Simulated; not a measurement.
## MgAg2S2 (model structure): optical spectrum from first principles

Aim: the dielectric function of MgAg2S2 (model structure), and the optical constants that follow from it. The structure is a model built here, which may or may not match a known phase. It was built so: All Ca replaced by Mg and Cu replaced by Ag in the P-3m1 structure of CaCu2S2.

Program: an electronic-structure code. Level of theory: DFT, PBE, plane-wave PAW, default files, scalar-relativistic, independent-particle optical response without local fields. Results are calculated unless marked as measured.

**1. The starting structure**

It takes space group P-3m1 (No. 164, trigonal). The conventional cell has a = 3.891 Å, b = 3.891 Å, c = 6.442 Å, α = 90.00°, β = 90.00°, γ = 120.00°. Nearest to Ag lie 4 S at 2.38 Å. S has 4 Ag at 2.38 Å and 3 Mg at 2.78 Å nearest. Nearest to Mg lie 6 S at 2.78 Å. All Ca replaced by Mg and Cu replaced by Ag in the P-3m1 structure of CaCu2S2. Farther neighbours and most contacts between anions are not listed.

Structure file:

```cif
data_structure
_symmetry_space_group_name_H-M 'P-3m1'
_symmetry_Int_Tables_number 164
_cell_length_a 3.8909
_cell_length_b 3.8909
_cell_length_c 6.4417
_cell_angle_alpha 90.000
_cell_angle_beta 90.000
_cell_angle_gamma 120.000
_cell_volume 84.46
loop_
_atom_site_label
_atom_site_type_symbol
_atom_site_symmetry_multiplicity
_atom_site_Wyckoff_symbol
_atom_site_fract_x
_atom_site_fract_y
_atom_site_fract_z
_atom_site_occupancy
Ag1 Ag 2 d 0.66667 0.33333 0.62351 1
S1 S 2 d 0.66667 0.33333 0.25370 1
Mg1 Mg 1 a 0.00000 0.00000 0.00000 1
```

**2. Relaxation**

The structure was built or cut out here, so it is relaxed before any spectrum is computed.

This step: DFT, PBE, plane-wave PAW, default files, scalar-relativistic, relaxation.

File input.yaml:

```yaml
crystal:
  lattice:
    - [3.8909015, 0.0, 0.0]
    - [-1.94545075, 3.36961954, 0.0]
    - [0.0, 0.0, 6.44171338]
  atoms:
    - { symbol: Ag, position: [0.66666667, 0.33333333, 0.62351] }
    - { symbol: Ag, position: [0.33333333, 0.66666667, 0.37649] }
    - { symbol: S, position: [0.66666667, 0.33333333, 0.2537] }
    - { symbol: S, position: [0.33333333, 0.66666667, 0.7463] }
    - { symbol: Mg, position: [0.0, 0.0, 0.0] }
kpoints:
  mp_grid: { grid: [7, 7, 4] }
scf:
  occupations: { method: fermi_dirac, width: 0.05 }
hamiltonian:
  xc: pbe
  pseudopotentials: { kind: paw }
output:
  forces: true
  stress: true
relax:
  f_tol: 0.02
  max_steps: 50
  cell: {}
```

Command:

```sh
dft run input.yaml --threads 4 --pin off --max-ram 8192MiB --backend cpu --events-out ev --progress --plain --runs-dir out
```

Numbers of over 12 decimals in the logs are rounded to 6 here.

The program printed:

```text
Engine: dft, aarch64-unknown-linux-gnu
Pseudopotentials: kind: paw
Pseudopotential: Ag, paw, valence charge 19, recommended cutoff 420 eV (normal), Ag.paw
Pseudopotential: S, paw, valence charge 6, recommended cutoff 420 eV (normal), S.paw
Pseudopotential: Mg, paw, valence charge 10, recommended cutoff 420 eV (normal), Mg.paw
Functional definition: PBE
  parameter kappa = 0.804
  parameter beta = 0.066725
  exchange = pbe_x(kappa = kappa, mu = beta*pi^2/3)
  correlation = pbe_c(beta = beta)
Crystal: 5 atoms, lattice volume = 84.456 Å³
Basis set: ecut = 420 eV, 1677 PW (Γ), exchange–correlation on 54×54×90 points (8 copies of the dense FFT grid, shifted against one another)
Bands: 36, of which v1, the nominal top of the filled ones, is band 30 counted from 1 (29 counted from 0)
Symmetry: 12 space group operations
Space group: P-3m1 (ITA 164), of the structure as read, at distance tolerance 4.4e-5 Å
k-points: 28 of 196
Non-local potential: Ag, projectors of the file, l = 0: 3, l = 1: 2, l = 2: 2, l = 3: 1
Non-local potential: S, projectors of the file, l = 0: 2, l = 1: 2, l = 2: 2
Non-local potential: Mg, projectors of the file, l = 0: 3, l = 1: 2, l = 2: 1
PAW form: soft (Blöchl's): semilocal exchange-correlation on the pseudo side does not see the compensation charge
PAW one-centre angular grid: Ag, 590 points (default); XC on 64 Gauss nodes
PAW one-centre angular grid: S, 110 points (default); XC on 64 Gauss nodes
PAW one-centre angular grid: Mg, 110 points (default); XC on 64 Gauss nodes
Initial density: superposition of atomic densities (neutral atoms: chi_scale 0, normalization atom), corrected by the library's trained network
Initial wavefunctions: pseudopotential atomic-orbital guess
Functional: x = pbe(κ = 0.804, μ = 0.219515), c = pbe(β = 0.066725)
SCF iter   1: F=—  HF=-18909.740108 eV  |F-HF|=—  |Δ(HF+E_count)|=         —  Δρ=2.90e-3  dr2=7.35e-3  ethr=1.77e-3  ⟨swp⟩=5.9  Hψ=3965  notcnv=0  defer=2
preconditioner: auto → Resta (q_TF=auto, 2.577 Å⁻¹)  ε∞=6.9  [insulator: Δε(μ)=1.094 eV  Ē_g=9.946 eV  σ=0.050 eV  W_gap=0.61  n_scr=22 (ndim 8)  ℏωp=24.2 eV  f_vac=0.009  D(μ)=0.15/eV (n_scr^D=0)  ε∞_Penn≈6.9]
SCF iter   2: F=—  HF=-18909.738669 eV  |F-HF|=—  |Δ(HF+E_count)|=   1.44e-3  Δρ=1.05e-3  dr2=6.20e-4  ethr=1.22e-5  ⟨swp⟩=2.2  Hψ=1770  notcnv=0  defer=4
SCF iter   3: F=—  HF=-18909.738733 eV  |F-HF|=—  |Δ(HF+E_count)|=   6.45e-5  Δρ=5.13e-4  dr2=1.93e-4  ethr=1.03e-6  ⟨swp⟩=2.1  Hψ=1727  notcnv=0  defer=4
SCF iter   4: F=—  HF=-18909.738776 eV  |F-HF|=—  |Δ(HF+E_count)|=   4.24e-5  Δρ=1.03e-4  dr2=9.21e-6  ethr=3.22e-7  ⟨swp⟩=2.0  Hψ=1418  notcnv=0  defer=4
SCF iter   5: F=—  HF=-18909.738645 eV  |F-HF|=—  |Δ(HF+E_count)|=   1.30e-4  Δρ=2.68e-5  dr2=5.56e-7  ethr=1.53e-8  ⟨swp⟩=2.0  Hψ=1715  notcnv=0  defer=4
SCF iter   6: F=-18909.738645 eV  HF=-18909.738645 eV  |F-HF|=4.95e-8  |Δ(HF+E_count)|=   1.95e-8  Δρ=1.04e-5  dr2=7.13e-8  ethr=1.67e-10  ⟨swp⟩=4.0  Hψ=3581  notcnv=0
SCF 1 converged in 6 iterations: F = -18909.738645 eV  dr2 = 7.13e-8
  greatest PAW one-centre occupation: 1.000 electrons in one spin orbital (limit 2), on the Ag atom at site 1 (counted from 0), in its partial waves of l = 0
relax step   1: F+E_penalty+E_count = -18909.73864544 eV  Δ(F+E_penalty+E_count) = +0.000e0 eV  max|allowed force component| = 4.187e0 eV/Å  Δτ_max = 0.0000 Å  P = +21.470 GPa  Ω = 84.456 Å³  (6 SCF iters, dr2 threshold 1.00e-7 eV, accepted)
Crystal: 5 atoms, lattice volume = 91.002 Å³
Basis set: ecut = 420 eV, 1773 PW (Γ), exchange–correlation on 54×54×90 points (8 copies of the dense FFT grid, shifted against one another)
Initial density: handed on by an earlier stage of this run
Initial wavefunctions: those handed on with the density
iter 1 solved again at ethr=3.79e-4 eV; its pass at ethr=3.10e-3 eV (dr2=2.27e-1 eV) is discarded
SCF iter   1: F=—  HF=-18911.313494 eV  |F-HF|=—  |Δ(HF+E_count)|=         —  Δρ=1.25e-2  dr2=2.29e-1  ethr=3.79e-4  ⟨swp⟩=1.0  Hψ=5550  notcnv=0
preconditioner: auto → Resta (q_TF=auto, 2.545 Å⁻¹)  ε∞=7.2  [insulator: Δε(μ)=0.310 eV  Ē_g=9.387 eV  σ=0.050 eV  W_gap=0.87  n_scr=22 (ndim 8)  ℏωp=23.4 eV  f_vac=0.023  D(μ)=0.04/eV (n_scr^D=0)  ε∞_Penn≈7.2]
SCF iter   2: F=—  HF=-18911.261432 eV  |F-HF|=—  |Δ(HF+E_count)|=   5.21e-2  Δρ=4.57e-3  dr2=1.94e-2  ethr=3.79e-4  ⟨swp⟩=2.0  Hψ=1502  notcnv=0
SCF iter   3: F=—  HF=-18911.256961 eV  |F-HF|=—  |Δ(HF+E_count)|=   4.47e-3  Δρ=1.95e-3  dr2=3.19e-3  ethr=3.23e-5  ⟨swp⟩=2.4  Hψ=1575  notcnv=0
SCF iter   4: F=—  HF=-18911.256758 eV  |F-HF|=—  |Δ(HF+E_count)|=   2.03e-4  Δρ=5.26e-4  dr2=3.00e-4  ethr=5.32e-6  ⟨swp⟩=2.1  Hψ=1472  notcnv=0
SCF iter   5: F=—  HF=-18911.256886 eV  |F-HF|=—  |Δ(HF+E_count)|=   1.28e-4  Δρ=1.32e-4  dr2=1.87e-5  ethr=5.01e-7  ⟨swp⟩=2.0  Hψ=1454  notcnv=0
SCF iter   6: F=—  HF=-18911.256898 eV  |F-HF|=—  |Δ(HF+E_count)|=   1.15e-5  Δρ=2.76e-5  dr2=8.20e-7  ethr=3.12e-8  ⟨swp⟩=2.0  Hψ=1444  notcnv=0
SCF iter   7: F=-18911.256899 eV  HF=-18911.256899 eV  |F-HF|=3.48e-8  |Δ(HF+E_count)|=   9.31e-7  Δρ=8.93e-6  dr2=1.01e-7  ethr=8.33e-10  ⟨swp⟩=4.0  Hψ=3303  notcnv=0
SCF 2 converged in 7 iterations: F = -18911.256899 eV  dr2 = 1.01e-7
relax step   2: F+E_penalty+E_count = -18911.25689857 eV  Δ(F+E_penalty+E_count) = -1.518e0 eV  max|allowed force component| = 1.229e0 eV/Å  Δτ_max = 0.1997 Å  P = +5.715 GPa  Ω = 91.002 Å³  energy of the carried Pulay correction = -1.682e-3 eV  (7 SCF iters, dr2 threshold 5.00e-7 eV, accepted)
Crystal: 5 atoms, lattice volume = 95.275 Å³
Basis set: ecut = 420 eV, 1811 PW (Γ), exchange–correlation on 54×54×90 points (8 copies of the dense FFT grid, shifted against one another)
iter 1 solved again at ethr=8.83e-5 eV; its pass at ethr=3.10e-3 eV (dr2=5.30e-2 eV) is discarded
SCF iter   1: F=—  HF=-18911.532140 eV  |F-HF|=—  |Δ(HF+E_count)|=         —  Δρ=5.17e-3  dr2=5.32e-2  ethr=8.83e-5  ⟨swp⟩=1.1  Hψ=4700  notcnv=0
preconditioner: auto → Resta (q_TF=auto, 2.526 Å⁻¹)  ε∞=7.4  [insulator: Δε(μ)=0.218 eV  Ē_g=9.027 eV  σ=0.050 eV  W_gap=0.72  n_scr=22 (ndim 8)  ℏωp=22.8 eV  f_vac=0.022  D(μ)=0.08/eV (n_scr^D=0)  ε∞_Penn≈7.4]
SCF iter   2: F=—  HF=-18911.522455 eV  |F-HF|=—  |Δ(HF+E_count)|=   9.69e-3  Δρ=2.13e-3  dr2=6.69e-3  ethr=8.83e-5  ⟨swp⟩=2.4  Hψ=1443  notcnv=0
SCF iter   3: F=—  HF=-18911.521544 eV  |F-HF|=—  |Δ(HF+E_count)|=   9.11e-4  Δρ=7.85e-4  dr2=7.22e-4  ethr=1.12e-5  ⟨swp⟩=2.3  Hψ=1257  notcnv=0
SCF iter   4: F=—  HF=-18911.521606 eV  |F-HF|=—  |Δ(HF+E_count)|=   6.22e-5  Δρ=2.65e-4  dr2=8.24e-5  ethr=1.20e-6  ⟨swp⟩=2.2  Hψ=1283  notcnv=0
SCF iter   5: F=—  HF=-18911.521625 eV  |F-HF|=—  |Δ(HF+E_count)|=   1.91e-5  Δρ=6.84e-5  dr2=6.89e-6  ethr=1.37e-7  ⟨swp⟩=2.0  Hψ=1439  notcnv=0
SCF iter   6: F=-18911.521630 eV  HF=-18911.521630 eV  |F-HF|=3.66e-7  |Δ(HF+E_count)|=   4.55e-6  Δρ=1.93e-5  dr2=4.79e-7  ethr=8.33e-10  ⟨swp⟩=3.5  Hψ=4039  notcnv=0
SCF 3 converged in 6 iterations: F = -18911.521630 eV  dr2 = 4.79e-7
relax step   3: F+E_penalty+E_count = -18911.52163027 eV  Δ(F+E_penalty+E_count) = -2.647e-1 eV  max|allowed force component| = 5.113e-1 eV/Å  Δτ_max = 0.0740 Å  P = +0.956 GPa  Ω = 95.275 Å³  energy of the carried Pulay correction = -2.715e-3 eV  (6 SCF iters, dr2 threshold 5.00e-7 eV, accepted)
[...]
relax step   4: F+E_penalty+E_count = -18911.57392740 eV  Δ(F+E_penalty+E_count) = -5.230e-2 eV  max|allowed force component| = 1.471e-1 eV/Å  Δτ_max = 0.0759 Å  P = +0.114 GPa  Ω = 95.723 Å³  energy of the carried Pulay correction = -2.820e-3 eV  (6 SCF iters, dr2 threshold 5.00e-7 eV, accepted)
[...]
relax step   5: F+E_penalty+E_count = -18911.57990838 eV  Δ(F+E_penalty+E_count) = -5.981e-3 eV  max|allowed force component| = 9.225e-2 eV/Å  Δτ_max = 0.0109 Å  P = +0.052 GPa  Ω = 95.830 Å³  energy of the carried Pulay correction = -2.846e-3 eV  (5 SCF iters, dr2 threshold 5.00e-7 eV, accepted)
[...]
relax step   6: F+E_penalty+E_count = -18911.58380137 eV  Δ(F+E_penalty+E_count) = -3.893e-3 eV  max|allowed force component| = 8.183e-3 eV/Å  Δτ_max = 0.0199 Å  P = -0.262 GPa  Ω = 96.139 Å³  energy of the carried Pulay correction = -2.918e-3 eV  (5 SCF iters, dr2 threshold 5.00e-7 eV, accepted)
[...]
relax step   7: F+E_penalty+E_count = -18911.58427014 eV  Δ(F+E_penalty+E_count) = -4.688e-4 eV  max|allowed force component| = 4.443e-3 eV/Å  Δτ_max = 0.0009 Å  P = +0.108 GPa  Ω = 95.630 Å³  energy of the carried Pulay correction = -2.799e-3 eV  (5 SCF iters, dr2 threshold 2.41e-7 eV, accepted)
[...]
relax step   8: F+E_penalty+E_count = -18911.58428918 eV  Δ(F+E_penalty+E_count) = -1.904e-5 eV  max|allowed force component| = 4.333e-4 eV/Å  Δτ_max = 0.0011 Å  P = -0.002 GPa  Ω = 95.783 Å³  energy of the carried Pulay correction = -2.834e-3 eV  (4 SCF iters, dr2 threshold 3.09e-8 eV, accepted)
Basis set: ecut = 420 eV, 1907 PW (Γ), exchange–correlation on 54×54×96 points (8 copies of the dense FFT grid, shifted against one another)
Initial wavefunctions: pseudopotential atomic-orbital guess (no wavefunctions were taken with the density)
iter 1 solved again at ethr=7.18e-8 eV; its pass at ethr=3.10e-3 eV (dr2=4.31e-5 eV) is discarded
SCF iter   1: F=—  HF=-18911.585781 eV  |F-HF|=—  |Δ(HF+E_count)|=         —  Δρ=3.14e-4  dr2=7.70e-6  ethr=7.18e-8  ⟨swp⟩=3.5  Hψ=6359  notcnv=0
preconditioner: auto → Resta (q_TF=auto, 2.524 Å⁻¹)  ε∞=7.5  [insulator: Δε(μ)=0.173 eV  Ē_g=8.930 eV  σ=0.050 eV  W_gap=0.58  n_scr=22 (ndim 8)  ℏωp=22.8 eV  f_vac=0.017  D(μ)=0.12/eV (n_scr^D=0)  ε∞_Penn≈7.5]
SCF iter   2: F=—  HF=-18911.586040 eV  |F-HF|=—  |Δ(HF+E_count)|=   2.59e-4  Δρ=1.56e-4  dr2=1.82e-6  ethr=1.28e-8  ⟨swp⟩=2.0  Hψ=1665  notcnv=0
SCF iter   3: F=—  HF=-18911.586180 eV  |F-HF|=—  |Δ(HF+E_count)|=   1.40e-4  Δρ=3.60e-5  dr2=1.14e-7  ethr=3.04e-9  ⟨swp⟩=2.2  Hψ=1432  notcnv=0
SCF iter   4: F=—  HF=-18911.586186 eV  |F-HF|=—  |Δ(HF+E_count)|=   6.05e-6  Δρ=1.89e-6  dr2=1.72e-9  ethr=1.90e-10  ⟨swp⟩=2.0  Hψ=1834  notcnv=0
SCF iter   5: F=—  HF=-18911.586186 eV  |F-HF|=—  |Δ(HF+E_count)|=   3.40e-9  Δρ=3.06e-7  dr2=1.25e-10  ethr=2.87e-12  ⟨swp⟩=2.0  Hψ=1457  notcnv=0
SCF iter   6: F=-18911.586186 eV  HF=-18911.586186 eV  |F-HF|=0.00e0  |Δ(HF+E_count)|=  4.37e-11  Δρ=1.11e-7  dr2=1.29e-11  ethr=1.00e-12  ⟨swp⟩=4.0  Hψ=3307  notcnv=0
SCF 9 converged in 6 iterations: F = -18911.586186 eV  dr2 = 1.29e-11
relax step   9: F+E_penalty+E_count = -18911.58618615 eV  Δ(F+E_penalty+E_count) = -1.897e-3 eV  max|allowed force component| = 1.977e-4 eV/Å  Δτ_max = 0.0000 Å  P = -0.016 GPa  Ω = 95.783 Å³  stress off target by 1.95e-2 GPa  SCF on the basis re-selected at this cell (its energy is not comparable with the rows above)  (6 SCF iters)
basis re-selected at this cell: Δ(F+E_penalty+E_count) = -1.897e-3 eV, ΔP = -0.013 GPa vs the last step (what re-selecting the basis moved, of the pressure what is left beyond the Pulay correction that the steps carried, after the strain that the cell walked since its last selection, with what the two solves' SCF thresholds leave and, on support functions, any second-order correction that the steps lacked; it is no measure of the basis error at this ecutwfc). The dense FFT grid was sized anew with the basis: this SCF ran on 27×27×48 points, the steps before it on 27×27×45, so part of this shift can come from that change (see relax.cell in the input reference). [rest of the remark cut]
SCF converged after 6 iterations
Free energy (F): -18911.586186 eV
Harris-Foulkes:  -18911.586186 eV  (|F-HF|=0.00e0)
Internal energy: -18911.584985 eV  (E = F + TS)
E sigma→0 (E₀):  -18911.585585 eV
Entropy (-TS):   -0.001201 eV (-0.240 meV/atom)
Fermi energy:    9.532680 eV
--- Per-component energies (eV) ---
  E_band       = -1002.828876
  E_kinetic    = 1345.627888
  E_local      = -8224.432913  (includes V_loc(G=0)·N_el)
  E_nonlocal   = 315.515942
  E_hartree    = 3554.149767
  E_xc         = -592.057918
  E_vxc        = -680.919985  (∫ρ·V_xc dr)
  E_paw        = -9300.805171  (= ΣΔE_a)
  E_vpaw       = -866.919920  (= ΣTr[D̂ρ^β])
  E_aug_tail   = 0.000613  (compensation charges beyond the density's cutoff)
  E_ewald      = -6009.583193
  E_smearing   = -0.001201  (= −TS)
  E_closure    = 0.000000  (closes the sum)
  Σ components = -18911.586186   (vs F -18911.586186, Δ=0.00e0)
--- Forces (eV/Å), atoms counted from 1 ---
  atom   1  Ag     0.00000000    -0.00000000     0.00019771
  atom   2  Ag    -0.00000000     0.00000000    -0.00019771
  atom   3  S      0.00000000     0.00000000    -0.00018006
  atom   4  S     -0.00000000     0.00000000     0.00018006
  atom   5  Mg     0.00000000     0.00000000     0.00000000
  max |Σ_I F_I| component: 0.00e0 eV/Å
--- Stress (GPa, compression-positive) ---
       -0.019482       0.000000       0.000000
        0.000000      -0.019482       0.000000
        0.000000       0.000000      -0.007592
  P = ⅓ Tr σ = -0.0155 GPa (-0.155 kbar)
--- Relaxed structure (8 steps of the walk, 8 accepted, 1 SCFs on fresh bases) ---
  F+E_penalty+E_count = -18911.58618615 eV   max|allowed force component| = 1.977e-4 eV/Å   (the final SCF, on the basis selected at the relaxed cell)
  cell:  # Å, volume = 95.7825 Å³
    - [4.009531, 0, 0]
    - [-2.004766, 3.472356, 0]
    - [0, 0, 6.879682]
  atoms:
    - { symbol: Ag, position: [0.666667, 0.333333, 0.617272] }
    - { symbol: Ag, position: [0.333333, 0.666667, 0.382728] }
    - { symbol: S, position: [0.666667, 0.333333, 0.199925] }
    - { symbol: S, position: [0.333333, 0.666667, 0.800075] }
    - { symbol: Mg, position: [0, 0, -8.617451283009087e-19] }
```

Wall time 7.6 s (4 threads of Arm Neoverse V2, shared host); peak memory 0.45 GiB.

Relaxation path:

| step | energy less that of the first step (eV) | largest force component (eV/Å) | pressure (GPa) | volume (Å³) |
| --- | --- | --- | --- | --- |
| 1 | 0.0000 | 4.1875 | 21.47 | 84.46 |
| 2 | -1.5183 | 1.2292 | 5.72 | 91.00 |
| 3 | -1.7830 | 0.5113 | 0.96 | 95.28 |
| 4 | -1.8353 | 0.1471 | 0.11 | 95.72 |
| 5 | -1.8413 | 0.0922 | 0.05 | 95.83 |
| 6 | -1.8452 | 0.0082 | -0.26 | 96.14 |
| 7 | -1.8456 | 0.0044 | 0.11 | 95.63 |
| 8 | -1.8456 | 0.0004 | 0.00 | 95.78 |
| 9* | -1.8475 | 0.0002 | -0.02 | 95.78 |

Relaxation steps marked * repeat the geometry before them on a plane-wave basis chosen anew for their cell, so energy and pressure can jump there.

Forces are held to the 12 operations that the run works with; a distortion that breaks them can't arise in this run.

```csv
"conventional cell, symmetrised",before,after,change
a (Å),3.891,4.010,+3.0 %
b (Å),3.891,4.010,+3.0 %
c (Å),6.442,6.880,+6.8 %
volume (Å³/atom),16.89,19.16,+13.4 %
```

The atoms that moved most (Å, as changes of fractional coordinates times the final cell):

```csv
atom,dx,dy,dz,length
S4,0.000,0.000,0.370,0.370
S3,0.000,0.000,-0.370,0.370
Ag1,0.000,0.000,-0.043,0.043
Ag2,0.000,0.000,0.043,0.043
```

Final coordinates:

```xyz
5
Lattice="4.0095 0.0000 0.0000 -2.0048 3.4724 0.0000 0.0000 0.0000 6.8797" Properties=species:S:1:pos:R:3 pbc="T T T"
Ag    2.0048    1.1575    4.2466
Ag    0.0000    2.3149    2.6330
S     2.0048    1.1575    1.3754
S     0.0000    2.3149    5.5043
Mg    0.0000    0.0000    0.0000
```

The relaxation ends with a largest force component of 2.0e-4 eV/Å and a pressure of -0.02 GPa.

(Part 1 of 2 ends here.)

[Logs are printed without paths, hosts, clocks, repeated set-up lines and the standing remarks that a program may print on its own settings, such as how far it seeks lower states.]

[Hosts, paths, dates, database ids (printed as entryN), source tags and the programs' standing remarks are cut or masked in the printed files.]
